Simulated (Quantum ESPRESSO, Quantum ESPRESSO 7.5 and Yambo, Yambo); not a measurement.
# SnS2 (2H monolayer): G0W0 with Yambo, start to end

How does a plane-wave GW calculation on SnS2 (2H monolayer) run from the first input to the gap?

Program: Quantum ESPRESSO 7.5 and Yambo 5.3.0. Level of theory: PBE and many-body steps on it, plane waves. Results are calculated unless marked as measured.

## 1. The starting structure

The cell holds 3 atoms: 1 Sn and 2 S. Its edges and angles: a = 3.617 Å, b = 3.617 Å, c = 15.000 Å, α = 90.0°, β = 90.0°, γ = 120.0°. Vacuum lies along c.

The structure was relaxed with PBE. The runs that relaxed it are not among those shown.

## 2. Ground state

This step: Quantum ESPRESSO 7.5; DFT, PBE with spin-orbit coupling, plane waves, norm-conserving pseudopotentials.

The ground-state density comes first.

pw.in reads:

```
&control
  calculation = 'scf'
  prefix = 'x'
  outdir = 'o'
  pseudo_dir = 'pseudo'
/
&system
  ibrav = 0
  nat = 3
  ntyp = 2
  ecutwfc = 84.0
  nbnd = 44
  force_symmorphic = .true.
  noncolin = .true.
  lspinorb = .true.
/
&electrons
  conv_thr = 1e-10
  electron_maxstep = 80
  mixing_beta = 0.5
/
ATOMIC_SPECIES
  Sn 118.71 Sn.upf
  S 32.06 S.upf
CELL_PARAMETERS angstrom
  3.6174317291 -0.0000000003 0.0000000000
  -1.8087158643 3.1327877740 0.0000000000
  0.0000000000 0.0000000000 15.0000000000
ATOMIC_POSITIONS crystal
  Sn 0.3333333333 0.6666666667 0.5000000000
  S 0.6666666667 0.3333333333 0.6078441703
  S 0.6666666667 0.3333333333 0.3921558297
K_POINTS automatic
  12 12 1 0 0 0
```

Run with:

```sh
OMP_NUM_THREADS=1 mpirun -n 4 pw.x -nk 4 -in pw.in > pw.out
```

Output:

```text
Program PWSCF v.7.5 starts

     This program is part of the open-source Quantum ESPRESSO suite
     for quantum simulation of materials; please cite
         "P. Giannozzi et al., J. Phys.:Condens. Matter 21 395502 (2009);
         "P. Giannozzi et al., J. Phys.:Condens. Matter 29 465901 (2017);
         "P. Giannozzi et al., J. Chem. Phys. 152 154105 (2020);
     in publications or presentations arising from this work. More details at
     Message from routine setup:
     using ibrav=0 with symmetry is DISCOURAGED, use correct ibrav instead

     G-vector sticks info

     bravais-lattice index     =            0
     lattice parameter (alat)  =       6.8360  a.u.
     unit-cell volume          =    1147.1473 (a.u.)^3
     number of atoms/cell      =            3
     number of atomic types    =            2
     number of electrons       =        34.00
     number of Kohn-Sham states=           44
     kinetic-energy cutoff     =      84.0000  Ry
     charge density cutoff     =     336.0000  Ry
     scf convergence threshold =      1.0E-10
     mixing beta               =       0.5000
     number of iterations used =            8  plain     mixing
     Exchange-correlation= PBE
                           (   1   4   3   4   0   0   0)
     Non magnetic calculation with spin-orbit

     celldm(1)=   6.835955  celldm(2)=   0.000000  celldm(3)=   0.000000
     celldm(4)=   0.000000  celldm(5)=   0.000000  celldm(6)=   0.000000

     crystal axes: (cart. coord. in units of alat)
               a(1) = (   1.000000  -0.000000   0.000000 )
               a(2) = (  -0.500000   0.866025   0.000000 )
               a(3) = (   0.000000   0.000000   4.146588 )

     reciprocal axes: (cart. coord. in units 2 pi/alat)
               b(1) = (  1.000000  0.577350 -0.000000 )
               b(2) = (  0.000000  1.154701 -0.000000 )
               b(3) = ( -0.000000 -0.000000  0.241162 )
     Pseudo is Norm-conserving + core correction, Zval = 22.0
     Generated using ONCVPSP code by D. R. Hamann
     Using radial grid of 1668 points, 10 beta functions with:
     Pseudo is Norm-conserving + core correction, Zval =  6.0
     Generated using ONCVPSP code by D. R. Hamann
     Using radial grid of 1146 points, 10 beta functions with:
     Sn               22.00   118.71000     Sn( 1.00)
     S                 6.00    32.06000     S ( 1.00)

     12 Sym. Ops. (no inversion) found

   Cartesian axes

     site n.     atom                  positions (alat units)
         1        Sn     tau(   1) = (  -0.0000000   0.5773503   2.0732941  )
         2        S      tau(   2) = (   0.5000000   0.2886751   2.5204795  )
         3        S      tau(   3) = (   0.5000000   0.2886751   1.6261088  )

     number of k points=    19
                       cart. coord. in units 2pi/alat
        k(    1) = (   0.0000000   0.0000000   0.0000000), wk =   0.0069444
        k(    2) = (   0.0000000   0.0962250   0.0000000), wk =   0.0416667
        k(    3) = (   0.0000000   0.1924501   0.0000000), wk =   0.0416667
        k(    4) = (   0.0000000   0.2886751   0.0000000), wk =   0.0416667
        k(    5) = (   0.0000000   0.3849002   0.0000000), wk =   0.0416667
        k(    6) = (   0.0000000   0.4811252   0.0000000), wk =   0.0416667
        k(    7) = (  -0.0000000  -0.5773503   0.0000000), wk =   0.0208333
        k(    8) = (   0.0833333   0.1443376   0.0000000), wk =   0.0416667
        k(    9) = (   0.0833333   0.2405626   0.0000000), wk =   0.0833333
        k(   10) = (   0.0833333   0.3367877   0.0000000), wk =   0.0833333
     [... 7 further rows ...]
        k(   18) = (   0.2500000   0.5292377   0.0000000), wk =   0.0833333
        k(   19) = (   0.3333333   0.5773503   0.0000000), wk =   0.0138889

     Dense  grid:   119265 G-vectors     FFT dimensions: (  40,  40, 180)

     Initial potential from superposition of free atoms

     starting charge      33.9984, renormalised to      34.0000
     Starting wfcs are   42 randomized atomic wfcs +    2 random wfcs

     per-process dynamical memory:   252.0 Mb

     Self-consistent Calculation

     iteration #  1     ecut=    84.00 Ry     beta= 0.50

     Threshold (ethr) on eigenvalues was too large:
     Diagonalizing with lowered threshold

     total energy              =    -487.19743382 Ry
     estimated scf accuracy    <       0.16900356 Ry

     iteration #  2     ecut=    84.00 Ry     beta= 0.50

     total energy              =    -487.23238792 Ry
     estimated scf accuracy    <       0.06482098 Ry

     iteration #  3     ecut=    84.00 Ry     beta= 0.50

     total energy              =    -487.24629689 Ry
     estimated scf accuracy    <       0.00419906 Ry

     iteration #  4     ecut=    84.00 Ry     beta= 0.50

     total energy              =    -487.24672294 Ry
     estimated scf accuracy    <       0.00042260 Ry

     iteration #  5     ecut=    84.00 Ry     beta= 0.50

     total energy              =    -487.24674935 Ry
     estimated scf accuracy    <       0.00002573 Ry

     iteration #  6     ecut=    84.00 Ry     beta= 0.50

     total energy              =    -487.24675487 Ry
     estimated scf accuracy    <       0.00000192 Ry

     iteration #  7     ecut=    84.00 Ry     beta= 0.50

     total energy              =    -487.24675531 Ry
     estimated scf accuracy    <       0.00000008 Ry

     iteration #  8     ecut=    84.00 Ry     beta= 0.50

     total energy              =    -487.24675532 Ry
     estimated scf accuracy    <       0.00000003 Ry

     iteration #  9     ecut=    84.00 Ry     beta= 0.50

     total energy              =    -487.24675533 Ry
     estimated scf accuracy    <          8.6E-10 Ry

     iteration # 10     ecut=    84.00 Ry     beta= 0.50

     total energy              =    -487.24675533 Ry
     estimated scf accuracy    <          3.6E-10 Ry

     iteration # 11     ecut=    84.00 Ry     beta= 0.50

     End of self-consistent calculation

          k = 0.0000 0.0000 0.0000 ( 14867 PWs)   bands (ev):

  -130.0618-130.0618 -91.1118 -91.1118 -83.5681 -83.5681 -83.5231 -83.5231
   -22.7519 -22.7519 -22.6765 -22.6765 -21.7381 -21.7381 -21.6503 -21.6503
   -21.6444 -21.6444 -14.4197 -14.4197 -12.8245 -12.8245  -6.6245  -6.6245
    -2.1743  -2.1743  -1.5474  -1.5474  -1.4523  -1.4523  -0.7709  -0.7709
    -0.7009  -0.7009   0.3663   0.3663   3.6810   3.6810   4.2091   4.2091
     4.5092   4.5092   5.0575   5.0575

          k = 0.0000 0.0962 0.0000 ( 14837 PWs)   bands (ev):

  -130.0618-130.0618 -91.1118 -91.1118 -83.5681 -83.5681 -83.5231 -83.5231
   -22.7506 -22.7506 -22.6767 -22.6767 -21.7360 -21.7360 -21.6525 -21.6525
   -21.6435 -21.6435 -14.3432 -14.3432 -12.7652 -12.7652  -6.6160  -6.6160
    -2.1847  -2.1847  -2.0597  -2.0597  -1.6241  -1.6241  -1.0860  -1.0860
    -0.7800  -0.7800   0.7718   0.7718   3.7646   3.7646   4.2393   4.2393
     4.5408   4.5408   5.1685   5.1685

          k = 0.0000 0.1925 0.0000 ( 14881 PWs)   bands (ev):

  -130.0618-130.0618 -91.1119 -91.1119 -83.5682 -83.5682 -83.5231 -83.5231
   -22.7479 -22.7479 -22.6779 -22.6779 -21.7312 -21.7312 -21.6585 -21.6585
   -21.6410 -21.6410 -14.1202 -14.1202 -12.5965 -12.5965  -6.6302  -6.6302
    -3.1030  -3.1030  -2.3121  -2.3121  -1.9443  -1.9443  -1.6089  -1.6089
    -0.9074  -0.9074   1.1719   1.1719   3.3082   3.3082   4.6267   4.6267
     4.9356   4.9356   5.4089   5.4089

          k = 0.0000 0.2887 0.0000 ( 14875 PWs)   bands (ev):

     [... further k-points ...]

     highest occupied, lowest unoccupied level (ev):    -0.7009    0.0421

!    total energy              =    -487.24675533 Ry
     estimated scf accuracy    <          6.9E-11 Ry

     The total energy is the sum of the following terms:
     one-electron contribution =   -1262.67088232 Ry
     hartree contribution      =     622.24087509 Ry
     xc contribution           =     -66.68568212 Ry
     ewald contribution        =     219.86893403 Ry

     convergence has been achieved in  11 iterations

     XML data file, charge density, pseudopotentials, collected wavefunctions

=------------------------------------------------------------------------------=
   JOB DONE.
=------------------------------------------------------------------------------=
```

The job ended after 2.2 min (4 MPI ranks of Arm Neoverse V2, shared host; peak memory 1.6 GiB; 8.7 min of CPU time).

Numbers from this step:

* total energy: -6629.3298 eV
* gap: 0.7430 eV
* k of the valence top: 0, 0, 0
* k of the conduction bottom: 0, -0.5, 0
* least direct gap: 1.062 eV

The gap is indirect, with the least direct gap 0.32 eV higher.

## 3. Bands along the symmetry lines

The cheap functional maps the bands first; the places of the edges decide which points the dearer methods must see.

pw.in reads:

```
&control
  calculation = 'bands'
  prefix = 'x'
  outdir = 'o'
  pseudo_dir = 'pseudo'
/
&system
  ibrav = 0
  nat = 3
  ntyp = 2
  ecutwfc = 84.0
  nbnd = 46
  force_symmorphic = .true.
  noncolin = .true.
  lspinorb = .true.
/
&electrons
  conv_thr = 1e-9
  electron_maxstep = 80
  diago_full_acc = .true.
  diago_thr_init = 5e-6
/
ATOMIC_SPECIES
  Sn 118.71 Sn.upf
  S 32.06 S.upf
CELL_PARAMETERS angstrom
  3.6174317291 -0.0000000003 0.0000000000
  -1.8087158643 3.1327877740 0.0000000000
  0.0000000000 0.0000000000 15.0000000000
ATOMIC_POSITIONS crystal
  Sn 0.3333333333 0.6666666667 0.5000000000
  S 0.6666666667 0.3333333333 0.6078441703
  S 0.6666666667 0.3333333333 0.3921558297
K_POINTS crystal
  25
  0.00000000 0.00000000 0.00000000 1
  0.06250000 0.00000000 0.00000000 1
  0.12500000 0.00000000 0.00000000 1
  0.18750000 0.00000000 0.00000000 1
  0.25000000 0.00000000 0.00000000 1
  0.31250000 0.00000000 0.00000000 1
  0.37500000 0.00000000 0.00000000 1
  0.43750000 0.00000000 0.00000000 1
  0.50000000 0.00000000 0.00000000 1
  0.47916667 0.04166667 0.00000000 1
  0.45833333 0.08333333 0.00000000 1
  0.43750000 0.12500000 0.00000000 1
  0.41666666 0.16666666 0.00000000 1
  0.39583333 0.20833333 0.00000000 1
  0.37500000 0.25000000 0.00000000 1
  0.35416666 0.29166666 0.00000000 1
  0.33333333 0.33333333 0.00000000 1
  0.29166666 0.29166666 0.00000000 1
  0.25000000 0.25000000 0.00000000 1
  0.20833333 0.20833333 0.00000000 1
  0.16666666 0.16666666 0.00000000 1
  0.12500000 0.12500000 0.00000000 1
  0.08333333 0.08333333 0.00000000 1
  0.04166667 0.04166667 0.00000000 1
  0.00000000 0.00000000 0.00000000 1
```

Output:

```text
[banner, memory and clock lines left out]
Program PWSCF v.7.5 starts

     Atomic positions and unit cell read from directory:
     o/x.save/

     Message from routine setup:
     using ibrav=0 with symmetry is DISCOURAGED, use correct ibrav instead

     G-vector sticks info

     bravais-lattice index     =            0
     lattice parameter (alat)  =       6.8360  a.u.
     unit-cell volume          =    1147.1473 (a.u.)^3
     number of atoms/cell      =            3
     number of atomic types    =            2
     number of electrons       =        34.00
     number of Kohn-Sham states=           46
     kinetic-energy cutoff     =      84.0000  Ry
     charge density cutoff     =     336.0000  Ry
     Exchange-correlation= PBE
                           (   1   4   3   4   0   0   0)
     Non magnetic calculation with spin-orbit

     celldm(1)=   6.835955  celldm(2)=   0.000000  celldm(3)=   0.000000
     celldm(4)=   0.000000  celldm(5)=   0.000000  celldm(6)=   0.000000

     crystal axes: (cart. coord. in units of alat)
               a(1) = (   1.000000  -0.000000   0.000000 )
               a(2) = (  -0.500000   0.866025   0.000000 )
               a(3) = (   0.000000   0.000000   4.146588 )

     reciprocal axes: (cart. coord. in units 2 pi/alat)
               b(1) = (  1.000000  0.577350 -0.000000 )
               b(2) = (  0.000000  1.154701 -0.000000 )
               b(3) = ( -0.000000 -0.000000  0.241162 )
     Pseudo is Norm-conserving + core correction, Zval = 22.0
     Generated using ONCVPSP code by D. R. Hamann
     Using radial grid of 1668 points, 10 beta functions with:
     Pseudo is Norm-conserving + core correction, Zval =  6.0
     Generated using ONCVPSP code by D. R. Hamann
     Using radial grid of 1146 points, 10 beta functions with:
     Sn               22.00   118.71000     Sn( 1.00)
     S                 6.00    32.06000     S ( 1.00)

     12 Sym. Ops. (no inversion) found

   Cartesian axes

     site n.     atom                  positions (alat units)
         1        Sn     tau(   1) = (  -0.0000000   0.5773503   2.0732941  )
         2        S      tau(   2) = (   0.5000000   0.2886751   2.5204795  )
         3        S      tau(   3) = (   0.5000000   0.2886751   1.6261088  )

     number of k points=    25
                       cart. coord. in units 2pi/alat
        k(    1) = (   0.0000000   0.0000000   0.0000000), wk =   0.0400000
        k(    2) = (   0.0625000   0.0360844   0.0000000), wk =   0.0400000
        k(    3) = (   0.1250000   0.0721688   0.0000000), wk =   0.0400000
[...]
[... 13 further rows ...]
        k(   24) = (   0.0416667   0.0721688   0.0000000), wk =   0.0400000
        k(   25) = (   0.0000000   0.0000000   0.0000000), wk =   0.0400000

     Dense  grid:   119265 G-vectors     FFT dimensions: (  40,  40, 180)

     The potential is recalculated from file :
     o/x.save/charge-density

     Starting wfcs are   42 randomized atomic wfcs +    4 random wfcs

     Band Structure Calculation

     End of band structure calculation

          k = 0.0000 0.0000 0.0000 ( 14867 PWs)   bands (ev):

  -130.0619-130.0619 -91.1120 -91.1120 -83.5682 -83.5682 -83.5232 -83.5232
   -22.7520 -22.7520 -22.6766 -22.6766 -21.7382 -21.7382 -21.6504 -21.6504
   -21.6445 -21.6445 -14.4198 -14.4198 -12.8246 -12.8246  -6.6246  -6.6246
    -2.1743  -2.1743  -1.5475  -1.5475  -1.4523  -1.4523  -0.7710  -0.7710
[...]
4.5091   4.5091   5.0575   5.0575   5.7665   5.7665

          k = 0.0625 0.0361 0.0000 ( 14845 PWs)   bands (ev):

  -130.0619-130.0619 -91.1120 -91.1120 -83.5682 -83.5682 -83.5232 -83.5232
[...]
4.4954   4.4954   5.1241   5.1241   5.8118   5.8118

          k = 0.1250 0.0722 0.0000 ( 14861 PWs)   bands (ev):

  -130.0619-130.0619 -91.1120 -91.1120 -83.5683 -83.5683 -83.5232 -83.5232
[...]
4.7165   4.7165   5.2785   5.2785   5.9345   5.9345

[...]
k = 0.0417 0.0722 0.0000 ( 14844 PWs)   bands (ev):

  -130.0619-130.0619 -91.1120 -91.1120 -83.5682 -83.5682 -83.5232 -83.5232
[...]
4.5008   4.5089   5.1432   5.1450   5.8264   5.8265

          k = 0.0000 0.0000 0.0000 ( 14867 PWs)   bands (ev):

  -130.0619-130.0619 -91.1120 -91.1120 -83.5682 -83.5682 -83.5232 -83.5232
[...]
-2.1743  -2.1743  -1.5475  -1.5475  -1.4523  -1.4523  -0.7710  -0.7710
    -0.7010  -0.7010   0.3662   0.3662   3.6809   3.6809   4.2090   4.2090
     4.5091   4.5091   5.0575   5.0575   5.7665   5.7665

     XML data file, pseudopotentials, collected wavefunctions
```

Elapsed: 60 s, on 4 MPI ranks; peak memory 0.95 GiB; 4 min of CPU time.

This step gave:

| Quantity | Value |
| --- | --- |
| gap | 0.7430 eV |
| k of the valence top | 0, 0, 0 |
| k of the conduction bottom | 0.5, 0, 0 |
| least direct gap | 1.062 eV |

The gap is 0.743 eV, as in the run before at this level.

Electronic bands along the path, in eV, zero at the top of the highest filled band:

```tsv
point	band 31	band 32	band 33	band 34	band 35	band 36	band 37	band 38
Γ	-0.07	-0.07	0.00	0.00	1.07	1.07	4.38	4.38
halfway	-0.84	-0.84	-0.37	-0.37	1.73	1.73	3.57	3.57
M	-0.66	-0.66	-0.32	-0.32	0.74	0.74	2.78	2.78
halfway	-1.46	-1.45	-0.26	-0.25	1.26	1.30	3.16	3.25
K	-2.20	-2.16	-0.19	-0.18	1.55	1.60	2.85	2.99
halfway	-0.86	-0.84	-0.63	-0.63	1.98	2.01	3.90	3.97
Γ	-0.07	-0.07	0.00	0.00	1.07	1.07	4.38	4.38
```

(Continued in part 2 of 3.)

[Paths, hosts, dates, memory and timing lines, banners, echoed tables and standing remarks are left out of the program output.]

[Logs are printed without paths, hosts, clocks, repeated set-up lines and the standing remarks that a program may print on its own settings, such as how far it seeks lower states.]

[Runs of the session that timed out or met a known fault of the program may be left out.]

[Hosts, paths, dates, database ids (printed as entryN), source tags and the programs' standing remarks are cut or masked in the printed files.]
